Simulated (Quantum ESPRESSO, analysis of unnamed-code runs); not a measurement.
Computed results, one entry a study.

GaN (F-43m):H_i (0), modes by finite differences (Quantum ESPRESSO). The cell holds 55 atoms: 27 Ga, 27 N and 1 H. Its edges and angles: a = 9.640 Å, b = 9.640 Å, c = 9.640 Å, α = 60.0°, β = 60.0°, γ = 60.0°. It derives from GaN. Nearest the centre at fractional (0.375, 0.542, 0.375): H55 at 0.30 Å, N28 at 1.31 Å, Ga33 at 1.54 Å, N16 at 2.51 Å, N34 at 2.51 Å, N32 at 2.52 Å, Ga45 at 2.56 Å, Ga29 at 2.57 Å. The calculation used Quantum ESPRESSO plane-wave DFT, PBE, GBRV 1.5 PBE potentials; relaxation of all atoms of a defect supercell at fixed charge in a uniform background (and 2 further levels or steps) in Quantum ESPRESSO 7.5 and analysis of the unnamed code runs 0.2.0, with cutoff 612.256 eV, 333 bands, valence H: 1.0, Ga: 19.0, N: 5.0 e, potential kinds H: us, Ga: us, N: us in one of its runs. The atoms displaced is 6 and the highest modes are 3651, 630, 625, 502 cm⁻¹. The highest mode lies on are H55, share 0.94. It took 37 runs, 1.6 h in all on 4 MPI ranks of Arm Neoverse V1, shared host (the runs of this entry). The highest mode lies at 3651 cm⁻¹, with a share of 0.94 on H55. In the relaxed cell the nearest neighbours of H55 are N28 at 1.01 Å, Ga33 at 1.84 Å and Ga29 at 2.36 Å. Limits: harmonic modes at zero temperature, one cell at the zone centre, and PBE's own bond lengths, which move frequencies by a few per cent; hydrogen in a bridge or a short hydrogen bond is strongly anharmonic, and modes on the outer displaced atoms depend on the cut.

[Hosts, paths, dates, database ids (printed as entryN), source tags and the programs' standing remarks are cut or masked in the printed files.]
